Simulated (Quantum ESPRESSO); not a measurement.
# ZrN(001): a series in the number of layers, part 6 of 8

Wanted: a table for ZrN(001) against the number of layers, and what can be fitted to it.

Quantum ESPRESSO 7.5; plane-wave DFT, PBE, GBRV ultrasoft pseudopotentials.

So far. Step 5 (Self-consistent run, 3 layers): Inside the slab this potential holds the local part of the pseudopotentials, which can be repulsive at the nuclei; only its value in the vacuum has a meaning of its own. Step 6 (Relaxing the ions, 4 layers): The relaxation lowers the energy by 32 meV an atom.

## (7) Ground state, 4 layers

Input file m1.esm.in:

```
&control
  prefix = 'm1.esm'
  outdir = './out'
  pseudo_dir = './pseudo'
  calculation = 'scf'
  tprnfor = .true.
/
&system
  ibrav = 0
  nat = 8
  ntyp = 2
  ecutwfc = 40
  ecutrho = 200
  occupations = 'smearing'
  smearing = 'mv'
  degauss = 0.02
  assume_isolated = 'esm'
  esm_bc = 'bc1'
/
&electrons
  conv_thr = 1e-08
  mixing_beta = 0.25
  electron_maxstep = 160
  mixing_mode = 'local-TF'
  mixing_ndim = 12
/
ATOMIC_SPECIES
  Zr  91.2240  zr_pbe_v1.uspp.F.UPF
  N   14.0070  n_pbe_v1.2.uspp.F.UPF
CELL_PARAMETERS angstrom
  3.24679506600000 0.00000000000000 0.00000000000000
  0.00000000000000 3.24679506600000 0.00000000000000
  0.00000000000000 0.00000000000000 22.88737381617391
ATOMIC_POSITIONS crystal
  Zr  0.000000000000 0.000000000000 -0.145608959300
  N   0.500000000000 0.500000000000 -0.152261476500
  Zr  0.500000000000 0.500000000000 -0.048918347300
  N   0.000000000000 0.000000000000 -0.051844383500
  Zr  0.000000000000 0.000000000000 0.048918347300
  N   0.500000000000 0.500000000000 0.051844383500
  Zr  0.500000000000 0.500000000000 0.145608959300
  N   0.000000000000 0.000000000000 0.152261476500
K_POINTS automatic
  10 10 1 0 0 0
```

The run is started by

```sh
> OMP_NUM_THREADS=1 mpirun -n 4 pw.x -nk 4 -in m1.esm.in > m1.esm.out
```

The log of the run:

```text
[banner, memory and clock lines left out]
Program PWSCF v.7.5 starts
[...]
Message from routine setup:
[...]
number of electrons       =        68.00
     number of Kohn-Sham states=           41
     kinetic-energy cutoff     =      40.0000  Ry
     charge density cutoff     =     200.0000  Ry
[...]
number of k points=    21  Marzari-Vanderbilt smearing, width (Ry)=  0.0200
[...]
Dense  grid:    77819 G-vectors     FFT dimensions: (  30,  30, 200)
[...]
negative rho (up, down):  2.461E-01 0.000E+00
     Starting wfcs are   68 randomized atomic wfcs
[...]
negative rho (up, down):  2.448E-01 0.000E+00
[...]
estimated scf accuracy    <       3.11501635 Ry
[...]
negative rho (up, down):  2.432E-01 0.000E+00
[...]
estimated scf accuracy    <       2.10429946 Ry
[...]
negative rho (up, down):  2.435E-01 0.000E+00
[...]
estimated scf accuracy    <       1.46527200 Ry
[...]
negative rho (up, down):  2.553E-01 0.000E+00
[...]
estimated scf accuracy    <       1.26965949 Ry
[...]
negative rho (up, down):  2.640E-01 0.000E+00
[...]
estimated scf accuracy    <       3.47360777 Ry
[...]
negative rho (up, down):  2.609E-01 0.000E+00
[...]
estimated scf accuracy    <       4.11455670 Ry
[...]
negative rho (up, down):  2.569E-01 0.000E+00
[...]
estimated scf accuracy    <       0.63399027 Ry
[...]
negative rho (up, down):  2.613E-01 0.000E+00
[...]
estimated scf accuracy    <       0.06414245 Ry
[...]
negative rho (up, down):  2.578E-01 0.000E+00
[...]
estimated scf accuracy    <       1.08783092 Ry
[...]
negative rho (up, down):  2.570E-01 0.000E+00
[...]
estimated scf accuracy    <       0.71704457 Ry
[...]
negative rho (up, down):  2.506E-01 0.000E+00
[...]
estimated scf accuracy    <       0.13308260 Ry
[...]
negative rho (up, down):  2.680E-01 0.000E+00
[...]
estimated scf accuracy    <       0.08175000 Ry
[...]
negative rho (up, down):  2.704E-01 0.000E+00
[...]
estimated scf accuracy    <       0.29068774 Ry
[...]
negative rho (up, down):  2.825E-01 0.000E+00
[...]
estimated scf accuracy    <       0.11973445 Ry
[...]
negative rho (up, down):  2.748E-01 0.000E+00
[...]
estimated scf accuracy    <       0.29436053 Ry
[...]
negative rho (up, down):  2.752E-01 0.000E+00
[...]
estimated scf accuracy    <       0.08659319 Ry
[...]
negative rho (up, down):  2.569E-01 0.000E+00
[...]
estimated scf accuracy    <       0.02035048 Ry
[...]
negative rho (up, down):  2.569E-01 0.000E+00
[...]
estimated scf accuracy    <       0.10724629 Ry
[...]
negative rho (up, down):  2.588E-01 0.000E+00
[...]
estimated scf accuracy    <       0.04471811 Ry
[...]
negative rho (up, down):  2.562E-01 0.000E+00
[...]
estimated scf accuracy    <       0.06722588 Ry
[...]
negative rho (up, down):  2.565E-01 0.000E+00
[...]
estimated scf accuracy    <       0.00370773 Ry
[...]
negative rho (up, down):  2.566E-01 0.000E+00
[...]
estimated scf accuracy    <       0.00053435 Ry
[...]
negative rho (up, down):  2.564E-01 0.000E+00
[...]
estimated scf accuracy    <       0.00015943 Ry
[...]
negative rho (up, down):  2.546E-01 0.000E+00
[...]
estimated scf accuracy    <       0.00014142 Ry
[...]
negative rho (up, down):  2.546E-01 0.000E+00
[...]
estimated scf accuracy    <       0.00001068 Ry
[...]
negative rho (up, down):  2.545E-01 0.000E+00
[...]
estimated scf accuracy    <       0.00002973 Ry
[...]
negative rho (up, down):  2.545E-01 0.000E+00
[...]
estimated scf accuracy    <       0.00001137 Ry
[...]
negative rho (up, down):  2.545E-01 0.000E+00
[...]
estimated scf accuracy    <       0.00000266 Ry
[...]
negative rho (up, down):  2.545E-01 0.000E+00
[...]
estimated scf accuracy    <       0.00000053 Ry
[...]
negative rho (up, down):  2.545E-01 0.000E+00
[...]
estimated scf accuracy    <       0.00000008 Ry
[...]
negative rho (up, down):  2.545E-01 0.000E+00
[...]
estimated scf accuracy    <       0.00000017 Ry
[...]
negative rho (up, down):  2.545E-01 0.000E+00
[...]
estimated scf accuracy    <       0.00000004 Ry
[...]
negative rho (up, down):  2.545E-01 0.000E+00
[...]
estimated scf accuracy    <       0.00000016 Ry
[...]
negative rho (up, down):  2.545E-01 0.000E+00
[...]
estimated scf accuracy    <       0.00000014 Ry
[...]
negative rho (up, down):  2.545E-01 0.000E+00
[...]
estimated scf accuracy    <       0.00000011 Ry
[...]
negative rho (up, down):  2.545E-01 0.000E+00
[...]
estimated scf accuracy    <       0.00000014 Ry
[...]
negative rho (up, down):  2.545E-01 0.000E+00
[...]
estimated scf accuracy    <       0.00000013 Ry
[...]
negative rho (up, down):  2.545E-01 0.000E+00
[...]
estimated scf accuracy    <       0.00000015 Ry
[...]
negative rho (up, down):  2.545E-01 0.000E+00
[...]
estimated scf accuracy    <       0.00000009 Ry
[...]
negative rho (up, down):  2.545E-01 0.000E+00
[...]
estimated scf accuracy    <       0.00000018 Ry
[...]
negative rho (up, down):  2.545E-01 0.000E+00
[...]
estimated scf accuracy    <       0.00000022 Ry
[...]
negative rho (up, down):  2.545E-01 0.000E+00
[...]
estimated scf accuracy    <       0.00000004 Ry
[...]
negative rho (up, down):  2.545E-01 0.000E+00
[...]
the Fermi energy is    -2.1662 ev
!    total energy              =    -478.06812239 Ry
     estimated scf accuracy    <          4.5E-09 Ry
     smearing contrib. (-TS)   =      -0.00189895 Ry
     internal energy E=F+TS    =    -478.06622344 Ry
[...]
one-electron contribution =    8579.44492520 Ry
     hartree contribution      =   -4296.79610192 Ry
     xc contribution           =     -93.02428237 Ry
     ewald contribution        =   -4667.69076434 Ry
     convergence has been achieved in  43 iterations
     negative rho (up, down):  2.545E-01 0.000E+00
[...]
Total force =     0.001636     Total SCF correction =     0.000237
[...]
```

Elapsed: 3.5 min, on 4 MPI ranks of Arm Neoverse V1, shared host; peak memory 0.7 GiB; 14 min of CPU time.

Numbers from this step:

```
free energy                                                    : -6504.4482 eV
Fermi energy                                                   : -2.166 eV
vacuum line at the lower end of the cell, over the Fermi level : 2.166 eV
vacuum line at the upper end of the cell, over the Fermi level : 2.166 eV
```

Inside the slab this potential holds the local part of the pseudopotentials, which can be repulsive at the nuclei; only its value in the vacuum has a meaning of its own.

## (8) Relaxing the ions, 8 layers

System of this step: ZrN(001), 8 layers. The cell holds 16 atoms: 8 Zr and 8 N. Its edges and angles: a = 3.247 Å, b = 3.247 Å, c = 32.082 Å, α = 90.0°, β = 90.0°, γ = 90.0°. It derives from ZrN. Vacuum lies along c.

Input file m5.relax.in:

```
&control
  prefix = 'm5.relax'
  outdir = './out'
  pseudo_dir = './pseudo'
  nstep = 40
  forc_conv_thr = 0.001
  calculation = 'relax'
/
&system
  ibrav = 0
  nat = 16
  ntyp = 2
  ecutwfc = 40
  ecutrho = 200
  occupations = 'smearing'
  smearing = 'mv'
  degauss = 0.02
/
&electrons
  conv_thr = 1e-08
  mixing_beta = 0.4
  electron_maxstep = 120
  mixing_mode = 'local-TF'
/
&ions
/
ATOMIC_SPECIES
  Zr  91.2240  zr_pbe_v1.uspp.F.UPF
  N   14.0070  n_pbe_v1.2.uspp.F.UPF
CELL_PARAMETERS angstrom
  3.24679506600000 0.00000000000000 0.00000000000000
  0.00000000000000 3.24679506600000 0.00000000000000
  0.00000000000000 0.00000000000000 32.08230128817391
ATOMIC_POSITIONS crystal
  Zr  0.000000000000 0.000000000000 0.249221183801
  N   0.500000000000 0.500000000000 0.249221183801
  Zr  0.500000000000 0.500000000000 0.320872274143
  N   0.000000000000 0.000000000000 0.320872274143
  Zr  0.000000000000 0.000000000000 0.392523364486 0 0 0
  N   0.500000000000 0.500000000000 0.392523364486 0 0 0
  Zr  0.500000000000 0.500000000000 0.464174454829 0 0 0
  N   0.000000000000 0.000000000000 0.464174454829 0 0 0
  Zr  0.000000000000 0.000000000000 0.535825545171 0 0 0
  N   0.500000000000 0.500000000000 0.535825545171 0 0 0
  Zr  0.500000000000 0.500000000000 0.607476635514 0 0 0
  N   0.000000000000 0.000000000000 0.607476635514 0 0 0
  Zr  0.000000000000 0.000000000000 0.679127725857
  N   0.500000000000 0.500000000000 0.679127725857
  Zr  0.500000000000 0.500000000000 0.750778816199
  N   0.000000000000 0.000000000000 0.750778816199
K_POINTS automatic
  10 10 1 0 0 0
```

The run is started by

```sh
> OMP_NUM_THREADS=1 mpirun -n 4 pw.x -nk 4 -in m5.relax.in > m5.relax.out
```

The log of the run:

```text
[banner, memory and clock lines left out]
Program PWSCF v.7.5 starts
[...]
Message from routine setup:
[...]
number of electrons       =       136.00
     number of Kohn-Sham states=           82
     kinetic-energy cutoff     =      40.0000  Ry
     charge density cutoff     =     200.0000  Ry
[...]
number of k points=    21  Marzari-Vanderbilt smearing, width (Ry)=  0.0200
[...]
Dense  grid:   109001 G-vectors     FFT dimensions: (  30,  30, 288)
[...]
negative rho (up, down):  4.853E-01 0.000E+00
     Starting wfcs are  136 randomized atomic wfcs
[...]
negative rho (up, down):  4.811E-01 0.000E+00
[...]
estimated scf accuracy    <       7.04265254 Ry
[...]
negative rho (up, down):  4.843E-01 0.000E+00
[...]
estimated scf accuracy    <       2.68972822 Ry
[...]
negative rho (up, down):  5.020E-01 0.000E+00
[...]
estimated scf accuracy    <       0.74505608 Ry
[...]
negative rho (up, down):  5.231E-01 0.000E+00
[...]
estimated scf accuracy    <       0.39253368 Ry
[...]
negative rho (up, down):  5.023E-01 0.000E+00
[...]
estimated scf accuracy    <       0.18123975 Ry
[...]
negative rho (up, down):  5.035E-01 0.000E+00
[...]
estimated scf accuracy    <       0.17143914 Ry
[...]
negative rho (up, down):  5.009E-01 0.000E+00
[...]
estimated scf accuracy    <       0.12838411 Ry
[...]
negative rho (up, down):  5.064E-01 0.000E+00
[...]
estimated scf accuracy    <       0.10989333 Ry
[...]
negative rho (up, down):  5.155E-01 0.000E+00
[...]
estimated scf accuracy    <       0.01864841 Ry
[...]
negative rho (up, down):  5.112E-01 0.000E+00
[...]
estimated scf accuracy    <       0.01661864 Ry
[...]
negative rho (up, down):  5.383E-01 0.000E+00
[...]
estimated scf accuracy    <       0.01426470 Ry
[...]
negative rho (up, down):  5.045E-01 0.000E+00
[...]
estimated scf accuracy    <       0.10470663 Ry
[...]
negative rho (up, down):  5.036E-01 0.000E+00
[...]
estimated scf accuracy    <       0.04152574 Ry
[...]
negative rho (up, down):  5.033E-01 0.000E+00
[...]
estimated scf accuracy    <       0.02271001 Ry
[...]
negative rho (up, down):  5.032E-01 0.000E+00
[...]
estimated scf accuracy    <       0.00530706 Ry
[...]
negative rho (up, down):  5.029E-01 0.000E+00
[...]
estimated scf accuracy    <       0.00041183 Ry
[...]
negative rho (up, down):  5.028E-01 0.000E+00
[...]
estimated scf accuracy    <       0.00079972 Ry
[...]
negative rho (up, down):  5.028E-01 0.000E+00
[...]
estimated scf accuracy    <       0.00005678 Ry
[...]
negative rho (up, down):  5.029E-01 0.000E+00
[...]
estimated scf accuracy    <       0.00004097 Ry
[...]
negative rho (up, down):  5.029E-01 0.000E+00
[...]
estimated scf accuracy    <       0.00001555 Ry
[...]
negative rho (up, down):  5.028E-01 0.000E+00
[...]
estimated scf accuracy    <       0.00001966 Ry
[...]
negative rho (up, down):  5.027E-01 0.000E+00
[...]
estimated scf accuracy    <       0.00000310 Ry
[...]
negative rho (up, down):  5.028E-01 0.000E+00
[...]
estimated scf accuracy    <       0.00000334 Ry
[...]
negative rho (up, down):  5.029E-01 0.000E+00
[...]
estimated scf accuracy    <       0.00000102 Ry
[...]
negative rho (up, down):  5.029E-01 0.000E+00
[...]
estimated scf accuracy    <       0.00000027 Ry
[...]
negative rho (up, down):  5.028E-01 0.000E+00
[...]
estimated scf accuracy    <       0.00000018 Ry
[...]
negative rho (up, down):  5.028E-01 0.000E+00
[...]
estimated scf accuracy    <       0.00000013 Ry
[...]
negative rho (up, down):  5.028E-01 0.000E+00
[...]
estimated scf accuracy    <       0.00000013 Ry
[...]
negative rho (up, down):  5.028E-01 0.000E+00
[...]
estimated scf accuracy    <       0.00000002 Ry
[...]
negative rho (up, down):  5.028E-01 0.000E+00
[...]
estimated scf accuracy    <       0.00000002 Ry
[...]
negative rho (up, down):  5.028E-01 0.000E+00
[...]
the Fermi energy is     9.2236 ev
!    total energy              =    -956.25628460 Ry
     estimated scf accuracy    <          3.3E-09 Ry
     smearing contrib. (-TS)   =      -0.00323102 Ry
     internal energy E=F+TS    =    -956.25305357 Ry
[...]
one-electron contribution =  -11558.71767626 Ry
     hartree contribution      =    5821.87106022 Ry
     xc contribution           =    -186.16340817 Ry
     ewald contribution        =    4966.75697063 Ry
     convergence has been achieved in  31 iterations
     negative rho (up, down):  5.028E-01 0.000E+00
[...]
Total force =     0.119104     Total SCF correction =     0.000026
[...]
negative rho (up, down):  5.042E-01 0.000E+00
[...]
negative rho (up, down):  5.042E-01 0.000E+00
[...]
estimated scf accuracy    <       0.00229274 Ry
[...]
negative rho (up, down):  5.042E-01 0.000E+00
[...]
estimated scf accuracy    <       0.00116122 Ry
[...]
negative rho (up, down):  5.041E-01 0.000E+00
[...]
estimated scf accuracy    <       0.00028155 Ry
[...]
negative rho (up, down):  5.041E-01 0.000E+00
[...]
estimated scf accuracy    <       0.00006519 Ry
[...]
negative rho (up, down):  5.041E-01 0.000E+00
[...]
estimated scf accuracy    <       0.00003381 Ry
[...]
negative rho (up, down):  5.041E-01 0.000E+00
[...]
estimated scf accuracy    <       0.00001141 Ry
[...]
negative rho (up, down):  5.042E-01 0.000E+00
[...]
estimated scf accuracy    <       0.00000713 Ry
[...]
negative rho (up, down):  5.042E-01 0.000E+00
[...]
estimated scf accuracy    <       0.00000335 Ry
[...]
negative rho (up, down):  5.042E-01 0.000E+00
[...]
estimated scf accuracy    <       0.00000050 Ry
[...]
negative rho (up, down):  5.043E-01 0.000E+00
[...]
estimated scf accuracy    <       0.00000005 Ry
[...]
negative rho (up, down):  5.043E-01 0.000E+00
[...]
estimated scf accuracy    <       0.00000001 Ry
[...]
negative rho (up, down):  5.043E-01 0.000E+00
[...]
the Fermi energy is     9.2864 ev
!    total energy              =    -956.26869948 Ry
     estimated scf accuracy    <          7.7E-09 Ry
     smearing contrib. (-TS)   =      -0.00223444 Ry
     internal energy E=F+TS    =    -956.26646504 Ry
[...]
one-electron contribution =  -11593.21457276 Ry
     hartree contribution      =    5839.48736078 Ry
     xc contribution           =    -186.20298605 Ry
     ewald contribution        =    4983.66373299 Ry
     convergence has been achieved in  12 iterations
     negative rho (up, down):  5.043E-01 0.000E+00
[...]
Total force =     0.087615     Total SCF correction =     0.000188
[...]
negative rho (up, down):  5.007E-01 0.000E+00
[...]
negative rho (up, down):  5.007E-01 0.000E+00
[...]
estimated scf accuracy    <       0.00503158 Ry
[...]
negative rho (up, down):  5.008E-01 0.000E+00
[...]
estimated scf accuracy    <       0.00200697 Ry
[...]
negative rho (up, down):  5.007E-01 0.000E+00
[...]
estimated scf accuracy    <       0.00003583 Ry
[...]
negative rho (up, down):  5.007E-01 0.000E+00
[...]
estimated scf accuracy    <       0.00000638 Ry
[...]
negative rho (up, down):  5.007E-01 0.000E+00
[...]
estimated scf accuracy    <       0.00000406 Ry
[...]
negative rho (up, down):  5.007E-01 0.000E+00
[...]
estimated scf accuracy    <       0.00000148 Ry
[...]
negative rho (up, down):  5.008E-01 0.000E+00
[...]
estimated scf accuracy    <       0.00000144 Ry
[...]
negative rho (up, down):  5.009E-01 0.000E+00
[...]
estimated scf accuracy    <       0.00000070 Ry
[...]
negative rho (up, down):  5.009E-01 0.000E+00
[...]
estimated scf accuracy    <       0.00000015 Ry
[...]
negative rho (up, down):  5.009E-01 0.000E+00
[...]
estimated scf accuracy    <       0.00000002 Ry
[...]
negative rho (up, down):  5.009E-01 0.000E+00
[...]
the Fermi energy is     9.2789 ev
!    total energy              =    -956.27707388 Ry
     estimated scf accuracy    <          4.9E-09 Ry
     smearing contrib. (-TS)   =      -0.00135768 Ry
     internal energy E=F+TS    =    -956.27571620 Ry
[...]
one-electron contribution =  -11632.33949000 Ry
     hartree contribution      =    5859.10908824 Ry
     xc contribution           =    -186.24421655 Ry
     ewald contribution        =    5003.19890211 Ry
     convergence has been achieved in  11 iterations
     negative rho (up, down):  5.009E-01 0.000E+00
[...]
Total force =     0.040363     Total SCF correction =     0.000150
[...]
negative rho (up, down):  5.024E-01 0.000E+00
[...]
negative rho (up, down):  5.026E-01 0.000E+00
[...]
estimated scf accuracy    <       0.00661472 Ry
[...]
negative rho (up, down):  5.032E-01 0.000E+00
[...]
estimated scf accuracy    <       0.00300119 Ry
[...]
negative rho (up, down):  5.033E-01 0.000E+00
[...]
estimated scf accuracy    <       0.00009844 Ry
[...]
negative rho (up, down):  5.033E-01 0.000E+00
[...]
estimated scf accuracy    <       0.00003167 Ry
[...]
negative rho (up, down):  5.033E-01 0.000E+00
[...]
estimated scf accuracy    <       0.00001501 Ry
[...]
negative rho (up, down):  5.031E-01 0.000E+00
[...]
estimated scf accuracy    <       0.00000452 Ry
[...]
negative rho (up, down):  5.030E-01 0.000E+00
[...]
estimated scf accuracy    <       0.00000680 Ry
[...]
negative rho (up, down):  5.029E-01 0.000E+00
[...]
estimated scf accuracy    <       0.00000079 Ry
[...]
negative rho (up, down):  5.027E-01 0.000E+00
[...]
estimated scf accuracy    <       0.00000102 Ry
[...]
negative rho (up, down):  5.027E-01 0.000E+00
[...]
estimated scf accuracy    <       0.00000008 Ry
[...]
negative rho (up, down):  5.027E-01 0.000E+00
[...]
estimated scf accuracy    <       0.00000001 Ry
[...]
negative rho (up, down):  5.027E-01 0.000E+00
[...]
estimated scf accuracy    <          4.8E-10 Ry
[...]
negative rho (up, down):  5.036E-01 0.000E+00
[...]
estimated scf accuracy    <          5.5E-10 Ry
[...]
negative rho (up, down):  5.036E-01 0.000E+00
[...]
the Fermi energy is     9.1924 ev
!    total energy              =    -956.27937372 Ry
     estimated scf accuracy    <          7.0E-11 Ry
     smearing contrib. (-TS)   =      -0.00110870 Ry
     internal energy E=F+TS    =    -956.27826501 Ry
[...]
one-electron contribution =  -11688.71496542 Ry
     hartree contribution      =    5886.99200896 Ry
     xc contribution           =    -186.26890532 Ry
     ewald contribution        =    5031.71359676 Ry
     convergence has been achieved in   9 iterations
     negative rho (up, down):  5.036E-01 0.000E+00
[...]
```

It took 39 min on 4 MPI ranks; peak memory 1.2 GiB; 2.6 h of CPU time.

Step by step:

```tsv
step	energy less that of the first step (eV)	largest force (eV/Å)
1	0.0000	1.7587
2	-0.1689	1.3146
3	-0.2829	0.6057
4	-0.3067	0.2760
5	-0.3100	0.1627
6	-0.3121	0.0859
7	-0.3135	0.0663
8	-0.3139	0.0359
9	-0.3140	0.0363
10	-0.3141	0.0356
11	-0.3143	0.0259
12	-0.3144	0.0285
13	-0.3144	0.0241
```

The atoms that moved most (Å):

```tsv
atom	dx	dy	dz	length
Zr15	0.000	0.000	-0.117	0.117
Zr1	0.000	0.000	0.117	0.117
N2	0.000	0.000	-0.062	0.062
N16	0.000	0.000	0.062	0.062
N4	0.000	0.000	-0.010	0.010
N14	0.000	0.000	0.010	0.010
Zr13	0.000	0.000	-0.010	0.010
Zr3	0.000	0.000	0.010	0.010
```

The relaxation lowers the energy by 20 meV an atom. On the free atoms the largest force ends at 0.024 eV/Å.

Read from the output:

| Quantity | Value |
| --- | --- |
| free energy | -13010.8440 eV |
| Fermi energy | 9.196 eV |

(Part 6 of 8 ends here.)

[Logs are printed without paths, hosts, clocks, repeated set-up lines and the standing remarks that a program may print on its own settings, such as how far it seeks lower states.]

[Hosts, paths, dates, database ids (printed as entryN), source tags and the programs' standing remarks are cut or masked in the printed files.]

[Maps of the electrostatic potential energy from the unnamed code leave out the sawtooth potential of an applied field or a dipole correction, so their vacuum need not be flat; planar profiles and work functions include it.]
